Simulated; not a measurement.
# W(100) film, 5 layers, groove: surface scattering, part 2 of 2

How does W(100) film, 5 layers, groove scatter electrons that run along the film?

unnamed code; plane-wave DFT, PBE, PAW files; relaxation of the atoms about the surface defect; PAW set soft_1 (the session's first sound run).

So far. Step 2 (Relaxing about the defect): The largest force component on a free atom ends at 0.017 eV/Å, under the tolerance of 0.03, after 6 steps.

## 3. Transmission along the film

The film far from the defect is the lead. The first vector holds vacuum and takes one k-point. Energies from -0.05 to 0.05 eV in steps of 0.05 eV are too few for the program's thermal sum, so it prints no conductance; for a metal the transmission near the Fermi level serves, at a fraction of the cost.

This step: plane-wave DFT, PBE, PAW files; ballistic transport by layer matching (Landauer), zero bias; PAW set soft_1.

input.yaml

```yaml
crystal:
  lattice:
    - [17.3296, 0.0, 0.0]
    - [0.0, 3.1648, 0.0]
    - [0.0, 0.0, 37.9776]
  atoms:
    - { symbol: W, position: [0.2596713138, 0.0, 0.0] }
    - { symbol: W, position: [0.3509832887, 0.5, 0.0416666667] }
    - { symbol: W, position: [0.4422952636, 0.0, 0.0] }
    - { symbol: W, position: [0.5336072385, 0.5, 0.0416666667] }
    - { symbol: W, position: [0.6249192134, 0.0, 0.0] }
    - { symbol: W, position: [0.2596713138, 0.0, 0.0833333333] }
    - { symbol: W, position: [0.3509832887, 0.5, 0.125] }
    - { symbol: W, position: [0.4422952636, 0.0, 0.0833333333] }
    - { symbol: W, position: [0.5336072385, 0.5, 0.125] }
    - { symbol: W, position: [0.6249192134, 0.0, 0.0833333333] }
    - { symbol: W, position: [0.2596713138, 0.0, 0.1666666667] }
    - { symbol: W, position: [0.3509832887, 0.5, 0.2083333333] }
    - { symbol: W, position: [0.4422952636, 0.0, 0.1666666667] }
    - { symbol: W, position: [0.5336072385, 0.5, 0.2083333333] }
    - { symbol: W, position: [0.6249192134, 0.0, 0.1666666667] }
    - { symbol: W, position: [0.2596713138, 0.0, 0.25] }
    - { symbol: W, position: [0.3509832887, 0.5, 0.2916666667] }
    - { symbol: W, position: [0.4422952636, 0.0, 0.25] }
    - { symbol: W, position: [0.5336072385, 0.5, 0.2916666667] }
    - { symbol: W, position: [0.6249192134, 0.0, 0.25] }
    - { symbol: W, position: [0.2596713138, 0.0, 0.3333333333] }
    - { symbol: W, position: [0.3509832887, 0.5, 0.375] }
    - { symbol: W, position: [0.4422952636, 0.0, 0.3333333333] }
    - { symbol: W, position: [0.5363955387, 0.5, 0.3741701859] }
    - { symbol: W, position: [0.6152572236, 0.0, 0.3330182894] }
    - { symbol: W, position: [0.2596713138, 0.0, 0.4166666667] }
    - { symbol: W, position: [0.3509832887, 0.5, 0.4583333333] }
    - { symbol: W, position: [0.4422952636, 0.0, 0.4166666667] }
    - { symbol: W, position: [0.5237222293, 0.5, 0.4569664792] }
    - { symbol: W, position: [0.2596713138, 0.0, 0.5] }
    - { symbol: W, position: [0.3509832887, 0.5, 0.5416666667] }
    - { symbol: W, position: [0.4422952636, 0.0, 0.5] }
    - { symbol: W, position: [0.5237222293, 0.5, 0.5430335208] }
    - { symbol: W, position: [0.2596713138, 0.0, 0.5833333333] }
    - { symbol: W, position: [0.3509832887, 0.5, 0.625] }
    - { symbol: W, position: [0.4422952636, 0.0, 0.5833333333] }
    - { symbol: W, position: [0.5363955387, 0.5, 0.6258298141] }
    - { symbol: W, position: [0.2596713138, 0.0, 0.6666666667] }
    - { symbol: W, position: [0.3509832887, 0.5, 0.7083333333] }
    - { symbol: W, position: [0.4422952636, 0.0, 0.6666666667] }
    - { symbol: W, position: [0.5336072385, 0.5, 0.7083333333] }
    - { symbol: W, position: [0.6152572236, 0.0, 0.6669817106] }
    - { symbol: W, position: [0.2596713138, 0.0, 0.75] }
    - { symbol: W, position: [0.3509832887, 0.5, 0.7916666667] }
    - { symbol: W, position: [0.4422952636, 0.0, 0.75] }
    - { symbol: W, position: [0.5336072385, 0.5, 0.7916666667] }
    - { symbol: W, position: [0.6249192134, 0.0, 0.75] }
    - { symbol: W, position: [0.2596713138, 0.0, 0.8333333333] }
    - { symbol: W, position: [0.3509832887, 0.5, 0.875] }
    - { symbol: W, position: [0.4422952636, 0.0, 0.8333333333] }
    - { symbol: W, position: [0.5336072385, 0.5, 0.875] }
    - { symbol: W, position: [0.6249192134, 0.0, 0.8333333333] }
    - { symbol: W, position: [0.2596713138, 0.0, 0.9166666667] }
    - { symbol: W, position: [0.3509832887, 0.5, 0.9583333333] }
    - { symbol: W, position: [0.4422952636, 0.0, 0.9166666667] }
    - { symbol: W, position: [0.5336072385, 0.5, 0.9583333333] }
    - { symbol: W, position: [0.6249192134, 0.0, 0.9166666667] }
kpoints:
  mp_grid: { grid: [1, 10, 1] }
hamiltonian:
  xc: pbe
  pseudopotentials: { kind: paw, paw: { folder: soft_1 } }
scf:
  occupations: { method: fermi_dirac, width: 0.1 }
output:
  transmission: { leads: [[0, 5]], kmesh: [1, 20], e_range: [-0.05, 0.05], de: 0.05 }
  write_potential: true
  write_density: true
  volumetric_format: npy
  elf: true
```

Started as:

```console
> dft run input.yaml --threads 8 --pin off --max-ram 15360MiB --backend cpu --events-out ev --progress --plain --runs-dir out
```

Numbers of over 12 decimals in the logs are rounded to 6 here.

The log of the run:

```text
[...]
Crystal: 57 atoms, lattice volume = 2082.871 Å³
Basis set: ecut = 420 eV, 40777 PW (Γ)
Bands: 479, of which v1, the nominal top of the filled ones, is band 399 counted from 1 (398 counted from 0)
Symmetry: 4 space group operations
[...]
k-points: 6 of 10
[...]
SCF iter   1: F=—  HF=-591978.014985 eV  |F-HF|=—  |Δ(HF+E_count)|=         —  Δρ=5.30e-2  dr2=4.18e2  ethr=3.10e-3  ⟨swp⟩=9.0  Hψ=13173  notcnv=0
[...]
SCF iter  12: F=-591935.438368 eV  HF=-591935.438368 eV  |F-HF|=1.28e-9  |Δ(HF+E_count)|=   1.30e-7  Δρ=9.18e-7  dr2=3.17e-8  ethr=1.25e-11  ⟨swp⟩=13.7  Hψ=9734  notcnv=0
SCF 1 converged in 12 iterations: F = -591935.438368 eV  dr2 = 3.17e-8
[...]
transmission: 64 of 627 steps passed
transmission: 136 of 627 steps passed
[...]
transmission: 627 of 627 steps passed
WARN: The output density's exchange-correlation potential varies sharply where the density is thin. Do not read a vacuum level from v_tot or v_xc, or from such a field of the output density. On a cell that repeats whose density bears no net charge and no dipole along the vacuum's axis use v_es (v_loc + v_h of the components); under efield.dipole_correction with no amplitude use v_es + v_field, which holds any externa [...]
SCF converged after 12 iterations
Free energy (F): -591935.438368 eV
[...]
Internal energy: -591933.238790 eV  (E = F + TS)
E sigma→0 (E₀):  -591934.338579 eV
Entropy (-TS):   -2.199579 eV (-38.589 meV/atom)
Fermi energy:    7.435906 eV
[...]
--- Band table (eV; the first three rows and the last of 6) ---
  k-point 0: bands = [... 395 lower, 7.2200, 7.2216, 7.2428, 7.2761, 7.2919, 7.3332, 7.3475, 7.4199, ... 76 higher]
  k-point 1: bands = [... 395 lower, 7.2000, 7.2184, 7.2447, 7.2631, 7.2896, 7.3040, 7.3551, 7.3704, ... 76 higher]
  k-point 2: bands = [... 395 lower, 7.2277, 7.2575, 7.2982, 7.3213, 7.3400, 7.3723, 7.3903, 7.3983, ... 76 higher]
  k-point 5: bands = [... 395 lower, 7.6954, 7.7468, 7.7807, 7.7835, 7.9268, 7.9293, 7.9882, 8.0711, ... 76 higher]
--- Transmission ---
  basis      : 483 plane waves across, 57 finite elements along
  points     : 11, standing for a mesh of 1 x 20
  energies   : 3 from -0.050000 to 0.050000 eV about the Fermi level, 0.050000 eV apart; the leads are filled to 0.000000 eV, and channels, transmission and decay are at 0.000000 eV
  crystal 0  : W5, at the sites [0, 5], period 3.1648 Å, over 23.42 Å; its Hamiltonian steps by up to 2.5 meV
    offset         : up to 0.0000 Å between an atom of the period and one for which it stands
    channels       : 3.750000e0 a spin
    conductance    : none, the energies end too early or step too widely for 300 K: set another output.transmission.e_range or a lower de, or, where they end at an eighth of basis.ecutwfc, a higher one
  junction   : crystal 0 to crystal 0, 0.09 to 34.91 Å
    transmission   : 1.613935e0 a spin
[...]
```

Run time: 11 min. Hardware: 8 threads of Intel Xeon at 2.70GHz, shared host; peak memory 11 GiB.

The column dr2 measures how far the density is from self-consistency, as an energy; F and HF (Harris–Foulkes) agree once it is small.

This step gave:

* free energy: -591935.4384 eV
* energy at zero smearing: -591934.3386 eV
* Fermi energy: 7.436 eV
* cell area: 54.84 Å²
* transmission per spin nearest the Fermi level: 1.614
* open channels per spin nearest the Fermi level: 3.75
* step of the lead's potential: 2.5 meV

Per spin. Transmission, zone mean against energy, zero at the Fermi level:

| energy (eV) | transmission, zone mean |
| --- | --- |
| -0.0500 | 1.59 |
| 0.0000 | 1.61 |
| 0.0500 | 1.63 |

Per spin. Open channels, zone mean, lead against energy, zero at the Fermi level:

| energy (eV) | open channels, zone mean, lead |
| --- | --- |
| -0.0500 | 4.05 |
| 0.0000 | 3.75 |
| 0.0500 | 4.15 |

Electrostatic potential energy in the ca plane at fractional y = 0.000, with atoms of W within 0.2 Å of it. With pseudopotentials it is smooth inside the atoms' cores, unlike the true potential.

Ten even steps from '0' (-38 eV) to '9' (12 eV), each cell a mean:
```
99999999999999999999999999999999999999999999
99999999999999999999999999999999999999999999
99999999999999999999999999999999999999999999
99999999999999999999999999999999999999999999
99999999999999999999999999999999999999999999
99999999999999999999999999999999999999999999
99999999999999999999999999999999999999999999
99999998766899987555799986556899986557899875
99999985100268972000379851000589730002788620
99999985100168974101489862002689841003799730
99999998755789998777899998778999988778999987
88899999877899998878899998878999988788999988
11258986211378974101489873112689852014799731
00037984000158972000279850000489730001688610
44578998644689987545789986446899875457899864
98999999988999999989999999889999999899999999
33479997533589986434789985335799874346899864
00038984000058972000279850000489730001688610
11268986311379985212589973113689852114899741
88899999888899999888999998888999998888999988
99999999999999999999999999999999999999999999
99999999999999999999999999999999999999999999
99999999999999999999999999999999999999999999
99999999999999999999999999999999999999999999
```
Columns run along c (16.0 Å, from fractional 0.58 to 1.00 of the cell; values clipped at the 3rd and 97th percentile), rows up along a (17.3 Å). Atoms in or near the plane, at fractional coordinates: W at (0.58, 0.26), W at (0.58, 0.44), W at (0.67, 0.26), W at (0.67, 0.44), W at (0.67, 0.62), W at (0.75, 0.26), W at (0.75, 0.44), W at (0.75, 0.62), W at (0.83, 0.26), W at (0.83, 0.44), W at (0.83, 0.62), W at (0.92, 0.26), W at (0.92, 0.44), W at (0.92, 0.62).

ELF in the ca plane at fractional y = 0.000, with atoms of W within 0.2 Å of it. It is the smooth field of the valence electrons, not physical close to the nuclei.

Values, 13 rows by 16 columns, each cell a mean:
```
0.00 0.00 0.00 0.00 0.00 0.00 0.00 0.00 0.00 0.00 0.00 0.00 0.00 0.00 0.00 0.00
0.00 0.00 0.00 0.00 0.00 0.00 0.00 0.00 0.00 0.00 0.00 0.00 0.00 0.00 0.00 0.00
0.00 0.00 0.01 0.01 0.03 0.04 0.03 0.03 0.04 0.02 0.03 0.04 0.02 0.02 0.04 0.03
0.02 0.04 0.05 0.05 0.15 0.19 0.09 0.15 0.23 0.09 0.13 0.24 0.10 0.11 0.25 0.12
0.11 0.25 0.21 0.43 0.33 0.29 0.47 0.39 0.31 0.46 0.41 0.30 0.44 0.44 0.31 0.43
0.34 0.43 0.43 0.42 0.40 0.40 0.41 0.40 0.40 0.41 0.40 0.40 0.40 0.40 0.41 0.40
0.40 0.38 0.37 0.41 0.38 0.38 0.40 0.38 0.40 0.39 0.38 0.41 0.39 0.39 0.41 0.38
0.44 0.35 0.35 0.44 0.37 0.35 0.43 0.38 0.35 0.42 0.40 0.35 0.41 0.41 0.36 0.40
0.31 0.42 0.41 0.31 0.41 0.42 0.32 0.39 0.42 0.33 0.38 0.42 0.35 0.36 0.42 0.37
0.53 0.36 0.35 0.53 0.40 0.34 0.52 0.43 0.33 0.51 0.46 0.33 0.50 0.49 0.33 0.47
0.22 0.24 0.24 0.21 0.22 0.26 0.20 0.21 0.29 0.20 0.20 0.30 0.20 0.20 0.30 0.20
0.04 0.08 0.08 0.04 0.07 0.09 0.04 0.07 0.09 0.04 0.06 0.10 0.05 0.05 0.10 0.05
0.00 0.01 0.01 0.00 0.01 0.01 0.00 0.01 0.01 0.00 0.01 0.01 0.00 0.00 0.01 0.00
```
Columns run along c (16.0 Å, from fractional 0.58 to 1.00 of the cell), rows up along a (17.3 Å). Atoms in or near the plane, at fractional coordinates: W at (0.58, 0.26), W at (0.58, 0.44), W at (0.67, 0.26), W at (0.67, 0.44), W at (0.67, 0.62), W at (0.75, 0.26), W at (0.75, 0.44), W at (0.75, 0.62), W at (0.83, 0.26), W at (0.83, 0.44), W at (0.83, 0.62), W at (0.92, 0.26), W at (0.92, 0.44), W at (0.92, 0.62).

Valence density in the ca plane at fractional y = 0.000, with atoms of W within 0.2 Å of it. It is the smooth field of the valence electrons, not physical close to the nuclei.

Values in e/Å³, 13 rows by 16 columns, each cell a mean:
```
0.0 0.0 0.0 0.0 0.0 0.0 0.0 0.0 0.0 0.0 0.0 0.0 0.0 0.0 0.0 0.0
0.0 0.0 0.0 0.0 0.0 0.0 0.0 0.0 0.0 0.0 0.0 0.0 0.0 0.0 0.0 0.0
0.0 0.0 0.0 0.0 0.0 0.0 0.0 0.0 0.0 0.0 0.0 0.0 0.0 0.0 0.0 0.0
0.0 0.0 0.0 0.0 0.0 0.0 0.1 0.0 0.0 0.1 0.1 0.0 0.1 0.1 0.0 0.1
0.0 0.0 0.4 3.0 0.9 0.4 3.4 1.5 0.3 3.0 1.9 0.2 2.6 2.4 0.2 2.2
0.1 0.2 0.5 2.3 0.8 0.4 1.6 0.7 0.3 1.4 0.9 0.3 1.2 1.1 0.3 1.0
1.8 0.4 0.4 1.8 0.6 0.3 1.7 0.8 0.3 1.5 1.0 0.3 1.3 1.2 0.3 1.1
3.6 0.7 0.6 3.5 1.1 0.5 3.3 1.5 0.4 3.0 1.9 0.3 2.5 2.4 0.3 2.1
0.5 0.3 0.3 0.5 0.3 0.3 0.5 0.3 0.3 0.4 0.4 0.3 0.4 0.4 0.3 0.4
4.6 0.8 0.7 4.5 1.3 0.5 4.2 1.8 0.4 3.8 2.4 0.3 3.2 3.0 0.3 2.7
0.5 0.1 0.1 0.5 0.2 0.1 0.5 0.2 0.1 0.4 0.3 0.1 0.4 0.3 0.1 0.3
0.0 0.0 0.0 0.0 0.0 0.0 0.0 0.0 0.0 0.0 0.0 0.0 0.0 0.0 0.0 0.0
0.0 0.0 0.0 0.0 0.0 0.0 0.0 0.0 0.0 0.0 0.0 0.0 0.0 0.0 0.0 0.0
```
Columns run along c (16.0 Å, from fractional 0.58 to 1.00 of the cell), rows up along a (17.3 Å). Atoms in or near the plane, at fractional coordinates: W at (0.58, 0.26), W at (0.58, 0.44), W at (0.67, 0.26), W at (0.67, 0.44), W at (0.67, 0.62), W at (0.75, 0.26), W at (0.75, 0.44), W at (0.75, 0.62), W at (0.83, 0.26), W at (0.83, 0.44), W at (0.83, 0.62), W at (0.92, 0.26), W at (0.92, 0.44), W at (0.92, 0.62).

Over the solved energies the transmission per spin lies between 1.59 and 1.63, out of 3.98 channels of the lead on average (up to 4.15).

## 4. Share that passes

This step: plane-wave DFT, PBE, PAW files; ballistic transport by layer matching (Landauer), zero bias; share of the film's channels that pass the defect (the area holds the vacuum); PAW set soft_1.

Numbers from this step:

```yaml
t_over_the_leads_mean_channel_count: 0.4042
```

Averaged over the energies near the Fermi level, 40.4 % of the channels pass.

## 5. Outcome

* share of the film's channels that pass: 0.404

**Reading.** 40 % of the film's channels pass the defect. The film is 5 layers thick, so the defect disturbs a good part of its section. It runs straight across the current without end, so the wavevector along it is kept. Only atoms near the defect are relaxed, while the rest of the face keeps bulk spacings, so part of the reflection may come from that relaxed patch. Spin-orbit coupling is left out, which matters for W.

[Logs are printed without paths, hosts, clocks, repeated set-up lines and the standing remarks that a program may print on its own settings, such as how far it seeks lower states.]

[Hosts, paths, dates, database ids (printed as entryN), source tags and the programs' standing remarks are cut or masked in the printed files.]
